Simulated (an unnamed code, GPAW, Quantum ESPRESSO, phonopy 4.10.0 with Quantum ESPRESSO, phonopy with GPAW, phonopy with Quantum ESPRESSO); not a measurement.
## CaY3 (Pm-3m): modes at Γ in several programs

Wanted: relaxed cell and Γ modes of CaY3 (Pm-3m), from more than one program.

Method: DFT LDA, plane waves, GBRV ultrasoft pseudopotentials (first level), in Quantum ESPRESSO 7.5.

The structure was built from a prototype and need not be the compound's stable phase.

**1. Starting point**

The structure is cubic, space group Pm-3m (No. 221). Conventional cell: a = 5.134 Å, b = 5.134 Å, c = 5.134 Å, α = 90.00°, β = 90.00°, γ = 90.00°. Ca has 12 Y at 3.63 Å nearest. Nearest to Y lie 4 Ca at 3.63 Å and 8 Y at 3.63 Å. Farther neighbours are not listed.

Coordinates:

```
Ca Y
1.0
     5.13448    0.00000    0.00000
     0.00000    5.13448    0.00000
     0.00000    0.00000    5.13448
Ca Y
1 3
Direct
  0.00000 0.00000 0.00000
  0.00000 0.50000 0.50000
  0.50000 0.00000 0.50000
  0.50000 0.50000 0.00000
```

**2. A first look**

A cheap run with smearing and empty bands tells whether the crystal has a gap, which sets the smearing width and the k meshes later on.

This step: DFT LDA, scalar-relativistic, plane waves, PAW; PAW set soft_1 (unnamed code).

The input, input.yaml:

```yaml
crystal:
  lattice:
    - [5.13448373, 0.0, 0.0]
    - [0.0, 5.13448373, 0.0]
    - [0.0, 0.0, 5.13448373]
  atoms:
    - { symbol: Ca, position: [0.0, 0.0, 0.0] }
    - { symbol: "Y", position: [0.0, 0.5, 0.5] }
    - { symbol: "Y", position: [0.5, 0.0, 0.5] }
    - { symbol: "Y", position: [0.5, 0.5, 0.0] }
kpoints:
  mp_grid: { grid: [4, 4, 4] }
hamiltonian:
  xc: lda
  pseudopotentials: { kind: paw, paw: { folder: soft_1 }, xc_functional: pbe }
scf:
  occupations: { method: gaussian, width: 0.1 }
output:
  forces: true
  stress: true
  eigenvalues: true
```

The run is started by

```sh
dft run input.yaml --threads 4 --pin off --max-ram 9216MiB --backend cpu --events-out ev --progress --plain --runs-dir out
```

Numbers of over 12 decimals in the logs are rounded to 6 here.

What it wrote:

```text
Engine: dft, aarch64-unknown-linux-gnu
Pseudopotentials: kind: paw
Pseudopotential: Ca, paw, valence charge 10, recommended cutoff 420 eV (normal), soft_1/Ca.paw
Pseudopotential: Y, paw, valence charge 11, recommended cutoff 420 eV (normal), soft_1/Y.paw
Functional definition: SPW92
  exchange = slater_x
  correlation = pw_c
Crystal: 4 atoms, lattice volume = 135.360 Å³
Basis set: ecut = 420 eV, 2601 PW (Γ)
Bands: 26, of which v1, the nominal top of the filled ones, is band 22 counted from 1 (21 counted from 0)
Symmetry: 48 space group operations
Space group: Pm-3m (ITA 221), of the structure as read, at distance tolerance 5.1e-5 Å
k-points: 10 of 64
Non-local potential: Ca, projectors of the file, l = 0: 3, l = 1: 2, l = 2: 2
Non-local potential: Y, projectors of the file, l = 0: 3, l = 1: 2, l = 2: 2, l = 3: 1
PAW form: soft (Blöchl's): semilocal exchange-correlation on the pseudo side does not see the compensation charge
[...]
E_smearing   = -0.039728  (= −TS)
  E_closure    = 0.000000  (closes the sum)
  Σ components = -13008.769161   (vs F -13008.769161, Δ=0.00e0)
--- Forces (eV/Å), atoms counted from 1 ---
  atom   1  Ca    -0.00000000    -0.00000000    -0.00000000
  atom   2  Y      0.00000000     0.00000000     0.00000000
  atom   3  Y      0.00000000    -0.00000000     0.00000000
  atom   4  Y      0.00000000    -0.00000000    -0.00000000
  max |Σ_I F_I| component: 3.42e-29 eV/Å
--- Stress (GPa, compression-positive) ---
       -3.029370      -0.000000       0.000000
        0.000000      -3.029370       0.000000
        0.000000       0.000000      -3.029370
  P = ⅓ Tr σ = -3.0294 GPa (-30.294 kbar)
--- Band table (eV; the first three rows and the last of 10) ---
  k-point 0: bands = [... 18 lower, 6.8622, 6.8622, 7.6310, 7.6310, 7.6310, 10.0839, 10.0839, 10.0839]
  k-point 1: bands = [... 18 lower, 7.0151, 7.2869, 7.8642, 7.8642, 7.8711, 9.5016, 9.5016, 9.6156]
  k-point 2: bands = [... 18 lower, 7.4688, 7.9294, 8.3274, 8.3510, 8.3510, 8.7824, 8.7824, 8.9844]
  k-point 9: bands = [... 18 lower, 6.4705, 6.4705, 8.6785, 8.6785, 8.6785, 8.8062, 9.6429, 9.6429]
[key lines of the parts left out:]
SCF converged after 7 iterations
Free energy (F): -13008.769161 eV
Fermi energy:    8.218390 eV
```

It took 0.82 s on 4 threads of Arm Neoverse V1, shared host; peak memory 0.37 GiB; 2.6 s of CPU time.

Numbers from this step:

- pressure: -3.029 GPa
- volume per atom: 33.84 Å³
- gap on the k-mesh: 0 eV

No gap opens on this mesh, so smearing is kept; the start stands at -3.0 GPa.

**3. Relaxing the cell, Quantum ESPRESSO LDA**

A level has its own equilibrium cell, which is sought here; levels that aren't relaxed below take the first one's cell. Plane waves with GBRV ultrasoft potentials: the basis doesn't move with the atoms and converges with the cutoff.

This step: DFT LDA, plane waves, GBRV ultrasoft pseudopotentials (Quantum ESPRESSO 7.5).

The input, relax.py:

```python
import os
import numpy as np
from ase.io import read, write
from ase.calculators.espresso import Espresso, EspressoProfile
from ase.constraints import FixSymmetry
from ase.optimize import BFGS
from ase.filters import FrechetCellFilter

def calculator(label):
    return Espresso(profile=EspressoProfile(command='mpirun -n 4 pw.x -nk 4', pseudo_dir=os.path.abspath('pseudo')), directory=label,
                    pseudopotentials={'Ca': 'Ca.upf', 'Y': 'Y.upf'}, kpts=(8, 8, 8),
                    input_data=dict(ecutwfc=54.0, ecutrho=324.0, occupations='smearing', smearing='fd', degauss=0.00735, conv_thr=1e-10,
                                    mixing_beta=0.7, electron_maxstep=200, tprnfor=True, tstress=True, disk_io='none'))

atoms = read('POSCAR')
atoms.set_constraint(FixSymmetry(atoms, symprec=1e-3))
atoms.calc = calculator('relax')
opt = BFGS(FrechetCellFilter(atoms), trajectory='relax.traj')
if not opt.run(fmax=0.002, steps=80):
    raise RuntimeError('relaxation not converged')
print('cell', atoms.cell.cellpar().round(4), 'volume per atom', round(atoms.get_volume() / len(atoms), 4))
```

The input, POSCAR:

```
Ca Y 
 1.0000000000000000
     5.1344837300000004    0.0000000000000000    0.0000000000000000
     0.0000000000000000    5.1344837300000004    0.0000000000000000
     0.0000000000000000    0.0000000000000000    5.1344837300000004
 Ca  Y  
   1   3
Direct
  0.0000000000000000  0.0000000000000000  0.0000000000000000
  0.0000000000000000  0.5000000000000000  0.5000000000000000
  0.5000000000000000  0.0000000000000000  0.5000000000000000
  0.5000000000000000  0.5000000000000000  0.0000000000000000
```

The run is started by

```sh
python relax.py
```

What it wrote:

```text
[clock times left out]
Step          Energy          fmax
BFGS:    0    -4807.337850        0.634707
BFGS:    1    -4807.354393        0.592263
BFGS:    2    -4807.458649        0.040780
BFGS:    3    -4807.459322        0.002372
BFGS:    4    -4807.459317        0.000000
cell [ 4.9729  4.9729  4.9729 90.     90.     90.    ] volume per atom 30.745
```

Step by step:

```
step  energy less that of the first step (eV)  volume (Å³)
   1                                   0.0000       135.36
   2                                  -0.0165       134.44
   3                                  -0.1208       122.27
   4                                  -0.1215       123.02
   5                                  -0.1215       122.98
```

```
conventional cell, symmetrised  before  after  change
                         a (Å)   5.134  4.973  -3.1 %
                         b (Å)   5.134  4.973  -3.1 %
                         c (Å)   5.134  4.973  -3.1 %
              volume (Å³/atom)   33.84  30.75  -9.1 %
```

Final coordinates:

```cif
data_structure
_symmetry_space_group_name_H-M 'P 1'
_symmetry_Int_Tables_number 1
_cell_length_a 4.9729
_cell_length_b 4.9729
_cell_length_c 4.9729
_cell_angle_alpha 90.000
_cell_angle_beta 90.000
_cell_angle_gamma 90.000
_cell_volume 122.98
loop_
_atom_site_label
_atom_site_type_symbol
_atom_site_fract_x
_atom_site_fract_y
_atom_site_fract_z
_atom_site_occupancy
Ca1 Ca 0.00000 0.00000 0.00000 1
Y2 Y 0.00000 0.50000 0.50000 1
Y3 Y 0.50000 0.00000 0.50000 1
Y4 Y 0.50000 0.50000 0.00000 1
```

Numbers from this step:

- volume per atom: 30.75 Å³

The cutoff is raised for this step, since the stress converges more slowly than the forces and a low one would shrink the cell.

**4. Displaced cells, Quantum ESPRESSO LDA (own cell)**

At the zone centre all cells move alike, so single atoms of the unit cell are moved, by 0.02 Å along the few directions that symmetry leaves unlike.

The input, forces.py:

```python
import os
import numpy as np
from ase.io import read, write
from ase.calculators.espresso import Espresso, EspressoProfile
from glob import glob

def calculator(label):
    return Espresso(profile=EspressoProfile(command='mpirun -n 4 pw.x -nk 4', pseudo_dir=os.path.abspath('pseudo')), directory=label,
                    pseudopotentials={'Ca': 'Ca.upf', 'Y': 'Y.upf'}, kpts=(8, 8, 8),
                    input_data=dict(ecutwfc=40.0, ecutrho=240.0, occupations='smearing', smearing='fd', degauss=0.00735, conv_thr=1e-10,
                                    mixing_beta=0.7, electron_maxstep=200, tprnfor=True, tstress=False, disk_io='none'))

forces = []
for name in sorted(glob('POSCAR-*')):
    atoms = read(name, format='vasp')
    atoms.calc = calculator(name.replace('POSCAR', 'disp'))
    forces.append(atoms.get_forces())
    print(name, 'energy', round(atoms.get_potential_energy(), 6), 'eV  largest force', round(float(abs(forces[-1]).max()), 5), 'eV/A', flush=True)
np.save('forces.npy', np.array(forces))
```

The input, POSCAR:

```
Ca Y 
 1.0000000000000000
     4.9729210000000004    0.0000000000000000    0.0000000000000000
     0.0000000000000000    4.9729210000000004    0.0000000000000000
     0.0000000000000000    0.0000000000000000    4.9729210000000004
 Ca  Y  
   1   3
Direct
  0.0000000000000000  0.0000000000000000  0.0000000000000000
  0.0000000000000000  0.5000000000000000  0.5000000000000000
  0.5000000000000000  0.0000000000000000  0.5000000000000000
  0.5000000000000000  0.5000000000000000  0.0000000000000000
```

The input, displace.py:

```python
import phonopy
from phonopy.interface.calculator import read_crystal_structure, write_supercells_with_displacements

cell, info = read_crystal_structure('POSCAR', interface_mode='vasp')
ph = phonopy.Phonopy(cell, supercell_matrix=[1, 1, 1], primitive_matrix='P')
ph.generate_displacements(distance=0.02)
write_supercells_with_displacements('vasp', ph.supercell, ph.supercells_with_displacements)
ph.save('phonopy_disp.yaml')
print(len(ph.supercells_with_displacements), 'displaced supercells of', len(ph.supercell), 'atoms')
```

The run is started by

```sh
python displace.py
python forces.py
```

What it wrote:

```text
POSCAR-001 energy -4807.444232 eV  largest force 0.08297 eV/A
POSCAR-002 energy -4807.444244 eV  largest force 0.06001 eV/A
```

The largest force components lie between 0.060 and 0.083 eV/Å. The forces are taken at 40 Ry, well under the cutoff of the relaxation, so they carry a larger basis error.

**5. From forces to phonons, Quantum ESPRESSO LDA (own cell)**

Forces over shifts give the constants, symmetry fills in the rest, and the drift of the forces is removed so that the acoustic modes vanish at Γ.

The input, phonons.py:

```python
import numpy as np
import phonopy

ph = phonopy.load('phonopy_disp.yaml', produce_fc=False, is_nac=False)
f = np.load('forces.npy')
ph.forces = f - f.mean(axis=1, keepdims=True)
ph.produce_force_constants()
ph.symmetrize_force_constants()
ph.run_qpoints([[0, 0, 0]])
print('THz', np.round(ph.qpoints.frequencies[0], 3))
ph.set_irreps([0, 0, 0], degeneracy_tolerance=0.05)
ph.show_irreps()
```

The run is started by

```sh
python phonons.py
```

What it wrote:

```text
THz [-0.     0.     0.     3.681  3.681  3.681  4.046  4.046  4.046  5.509
  5.509  5.509]

-------------------------------
  Irreducible representations
-------------------------------
q-point: [0. 0. 0.]
Point group: m-3m
Point group at q-point: m-3m

Original rotation matrices:

     1         2         3         4         5         6
 --------  --------  --------  --------  --------  --------
  1  0  0  -1  0  0   0 -1  0   0  1  0  -1  0  0   1  0  0
  0  1  0   0 -1  0   1  0  0  -1  0  0   0 -1  0   0  1  0
  0  0  1   0  0 -1   0  0  1   0  0 -1   0  0  1   0  0 -1

     7         8         9        10        11        12
 --------  --------  --------  --------  --------  --------
  0  1  0   0 -1  0   1  0  0  -1  0  0   0 -1  0   0  1  0
 -1  0  0   1  0  0   0 -1  0   0  1  0  -1  0  0   1  0  0
  0  0  1   0  0 -1   0  0 -1   0  0  1   0  0 -1   0  0  1

    13        14        15        16        17        18
 --------  --------  --------  --------  --------  --------
 -1  0  0   1  0  0   0  1  0   0 -1  0   0  0  1   0  0 -1
  0  1  0   0 -1  0   1  0  0  -1  0  0   1  0  0  -1  0  0
  0  0 -1   0  0  1   0  0 -1   0  0  1   0  1  0   0 -1  0

    19        20        21        22        23        24
 --------  --------  --------  --------  --------  --------
  0  0  1   0  0 -1   0  0  1   0  0 -1   0  0  1   0  0 -1
  0 -1  0   0  1  0  -1  0  0   1  0  0   0  1  0   0 -1  0
  1  0  0  -1  0  0   0 -1  0   0  1  0  -1  0  0   1  0  0

    25        26        27        28        29        30
 --------  --------  --------  --------  --------  --------
  0  0 -1   0  0  1   0  0 -1   0  0  1   0  0 -1   0  0  1
  1  0  0  -1  0  0   0 -1  0   0  1  0  -1  0  0   1  0  0
  0 -1  0   0  1  0  -1  0  0   1  0  0   0  1  0   0 -1  0

    31        32        33        34        35        36
 --------  --------  --------  --------  --------  --------
  0  0 -1   0  0  1   0  1  0   0 -1  0   1  0  0  -1  0  0
[...]
37        38        39        40        41        42
 --------  --------  --------  --------  --------  --------
[...]
43        44        45        46        47        48
 --------  --------  --------  --------  --------  --------
[...]
Transformation matrix:

 1.000  0.000  0.000
 0.000  1.000  0.000
 0.000  0.000  1.000

Rotation matrices after transformation matrix:

     E         i        C4        S4       C4^2       sgh
 --------  --------  --------  --------  --------  --------
[...]
C4        S4       C4^2       sgh       C2        sgd
 --------  --------  --------  --------  --------  --------
[...]
C4^2       sgh       C2        sgd       C3        S6
 --------  --------  --------  --------  --------  --------
[...]
C2        sgd       C3        S6        C4        S4
 --------  --------  --------  --------  --------  --------
[...]
C3        S6        C2        sgd       C3        S6
 --------  --------  --------  --------  --------  --------
[...]
C4        S4        C3        S6        C4        S4
 --------  --------  --------  --------  --------  --------
[...]
0  1  0   0 -1  0   0  0  1   0  0 -1   0  0  1   0  0 -1
  1  0  0  -1  0  0   1  0  0  -1  0  0   0 -1  0   0  1  0

    C3        S6        C2        sgd       C3        S6
 --------  --------  --------  --------  --------  --------
  0 -1  0   0  1  0  -1  0  0   1  0  0   0 -1  0   0  1  0
  0  0  1   0  0 -1   0  0  1   0  0 -1   0  0 -1   0  0  1
 -1  0  0   1  0  0   0  1  0   0 -1  0   1  0  0  -1  0  0

    C2        sgd       C3        S6        C4        S4
 --------  --------  --------  --------  --------  --------
 -1  0  0   1  0  0   0  1  0   0 -1  0   1  0  0  -1  0  0
  0  0 -1   0  0  1   0  0 -1   0  0  1   0  0 -1   0  0  1
  0 -1  0   0  1  0  -1  0  0   1  0  0   0  1  0   0 -1  0

Character table:

  1 (  -0.000): T1u
    ( 3,   0.0) ( 3, 180.0) ( 1,   0.0) ( 1, 180.0) ( 1, 180.0) ( 1,   0.0)
    ( 1,   0.0) ( 1, 180.0) ( 1, 180.0) ( 1,   0.0) ( 1, 180.0) ( 1,   0.0)
    ( 1, 180.0) ( 1,   0.0) ( 1, 180.0) ( 1,   0.0) ( 0,   0.0) ( 0,   0.0)
    ( 1, 180.0) ( 1,   0.0) ( 0,   0.0) ( 0,   0.0) ( 1,   0.0) ( 1, 180.0)
    ( 0,   0.0) ( 0,   0.0) ( 1, 180.0) ( 1,   0.0) ( 0,   0.0) ( 0,   0.0)
    ( 1,   0.0) ( 1, 180.0) ( 0,   0.0) ( 0,   0.0) ( 1,   0.0) ( 1, 180.0)
    ( 0,   0.0) ( 0,   0.0) ( 1, 180.0) ( 1,   0.0) ( 0,   0.0) ( 0,   0.0)
    ( 1, 180.0) ( 1,   0.0) ( 0,   0.0) ( 0,   0.0) ( 1,   0.0) ( 1, 180.0)

  4 (   3.681): T2u
    ( 3,   0.0) ( 3, 180.0) ( 1, 180.0) ( 1,   0.0) ( 1, 180.0) ( 1,   0.0)
    ( 1, 180.0) ( 1,   0.0) ( 1, 180.0) ( 1,   0.0) ( 1,   0.0) ( 1, 180.0)
    ( 1, 180.0) ( 1,   0.0) ( 1,   0.0) ( 1, 180.0) ( 0,   0.0) ( 0,   0.0)
    ( 1,   0.0) ( 1, 180.0) ( 0,   0.0) ( 0,   0.0) ( 1, 180.0) ( 1,   0.0)
    ( 0,   0.0) ( 0,   0.0) ( 1,   0.0) ( 1, 180.0) ( 0,   0.0) ( 0,   0.0)
    ( 1, 180.0) ( 1,   0.0) ( 0,   0.0) ( 0,   0.0) ( 1, 180.0) ( 1,   0.0)
    ( 0,   0.0) ( 0,   0.0) ( 1,   0.0) ( 1, 180.0) ( 0,   0.0) ( 0,   0.0)
    ( 1,   0.0) ( 1, 180.0) ( 0,   0.0) ( 0,   0.0) ( 1, 180.0) ( 1,   0.0)

  7 (   4.046): T1u
[...]
10 (   5.509): T1u
    ( 3,   0.0) ( 3, 180.0) ( 1,   0.0) ( 1, 180.0) ( 1, 180.0) ( 1,   0.0)
    ( 1,   0.0) ( 1, 180.0) ( 1, 180.0) ( 1,   0.0) ( 1, 180.0) ( 1,   0.0)
    ( 1, 180.0) ( 1,   0.0) ( 1, 180.0) ( 1,   0.0) ( 0,   0.0) ( 0,   0.0)
    ( 1, 180.0) ( 1,   0.0) ( 0,   0.0) ( 0,   0.0) ( 1,   0.0) ( 1, 180.0)
    ( 0,   0.0) ( 0,   0.0) ( 1, 180.0) ( 1,   0.0) ( 0,   0.0) ( 0,   0.0)
    ( 1,   0.0) ( 1, 180.0) ( 0,   0.0) ( 0,   0.0) ( 1,   0.0) ( 1, 180.0)
    ( 0,   0.0) ( 0,   0.0) ( 1, 180.0) ( 1,   0.0) ( 0,   0.0) ( 0,   0.0)
    ( 1, 180.0) ( 1,   0.0) ( 0,   0.0) ( 0,   0.0) ( 1,   0.0) ( 1, 180.0)
```

Numbers from this step:

```
highest optical zone-centre mode (no LO-TO term) : 183.8 cm⁻¹
lowest optical zone-centre mode                  : 122.8 cm⁻¹
```

No LO-TO term; unit eigenvectors of the mass-weighted matrix. The modes at Γ (shares of kinetic energy by element, %):

```
mode  frequency (cm⁻¹)  symmetry  Ca %  Y %
   1               0.0       T1u    13   87
   2               0.0       T1u    13   87
   3               0.0       T1u    13   87
   4             122.8       T2u     0  100
   5             122.8       T2u     0  100
   6             122.8       T2u     0  100
   7             135.0       T1u     8   92
   8             135.0       T1u     8   92
   9             135.0       T1u     8   92
  10             183.8       T1u    79   21
  11             183.8       T1u    79   21
  12             183.8       T1u    79   21
```

Displacements in mode 5 (122.8 cm⁻¹), the largest set to 1:
```
Ca1  0.00  0.00  0.00
Y2   0.00  0.00  1.00
Y3  -0.12  0.00 -1.00
Y4   0.12  0.00  0.00
```

Displacements in mode 12 (183.8 cm⁻¹), the largest set to 1:
```
Ca1  0.00 -0.02  1.00
Y2   0.00  0.01 -0.24
Y3   0.00  0.00 -0.24
Y4   0.00  0.01  0.04
```

The lowest optical mode at Γ lies at 123 cm⁻¹.

**6. The level's own cell, GPAW LDA**

A level has its own equilibrium cell, which is sought here; levels that aren't relaxed below take the first one's cell. Plane waves don't move with the atoms and converge with the cutoff; the PAW setups add fixed atomic parts.

This step: DFT LDA, scalar-relativistic, plane waves, GPAW PAW setups (GPAW 26.7.0).

The input, relax.py:

```python
import os
import numpy as np
from ase.io import read, write
from gpaw import GPAW, PW, FermiDirac
from ase.constraints import FixSymmetry
from ase.optimize import BFGS
from ase.filters import FrechetCellFilter

def calculator(label):
    return GPAW(mode=PW(650), xc='LDA', kpts={'size': (8, 8, 8), 'gamma': True}, occupations=FermiDirac(0.1),
                convergence={'forces': 1e-4, 'density': 1e-7}, maxiter=200, txt=label + '.txt')

atoms = read('POSCAR')
atoms.set_constraint(FixSymmetry(atoms, symprec=1e-3))
atoms.calc = calculator('relax')
opt = BFGS(FrechetCellFilter(atoms), trajectory='relax.traj')
if not opt.run(fmax=0.002, steps=80):
    raise RuntimeError('relaxation not converged')
print('cell', atoms.cell.cellpar().round(4), 'volume per atom', round(atoms.get_volume() / len(atoms), 4))
```

POSCAR is that of step 4.

The run is started by

```sh
mpirun -n 4 gpaw python relax.py
```

What it wrote:

```text
[clock times left out]
Step          Energy          fmax
BFGS:    0      -17.696093        0.020152
BFGS:    1      -17.696112        0.018630
BFGS:    2      -17.696276        0.000043
cell [ 4.9777  4.9777  4.9777 90.     90.     90.    ] volume per atom 30.833
cell [ 4.9777  4.9777  4.9777 90.     90.     90.    ] volume per atom 30.833
cell [ 4.9777  4.9777  4.9777 90.     90.     90.    ] volume per atom 30.833
cell [ 4.9777  4.9777  4.9777 90.     90.     90.    ] volume per atom 30.833
```

Little changed from the start: no atom moved by 0.005 Å and no cell edge by 0.1 %.

Worked out from the results:

```yaml
volume_per_atom: 30.83 Å³
```

Its volume is 0.3 % above that of the first level. The cutoff is raised for this step, since the stress converges more slowly than the forces and a low one would shrink the cell.

(Continued in part 2 of 2.)

[Host names and launcher messages were left out of these logs when they were recorded.]

[Logs are printed without paths, hosts, clocks, repeated set-up lines and the standing remarks that a program may print on its own settings, such as how far it seeks lower states.]

[Hosts, paths, dates, database ids (printed as entryN), source tags and the programs' standing remarks are cut or masked in the printed files.]
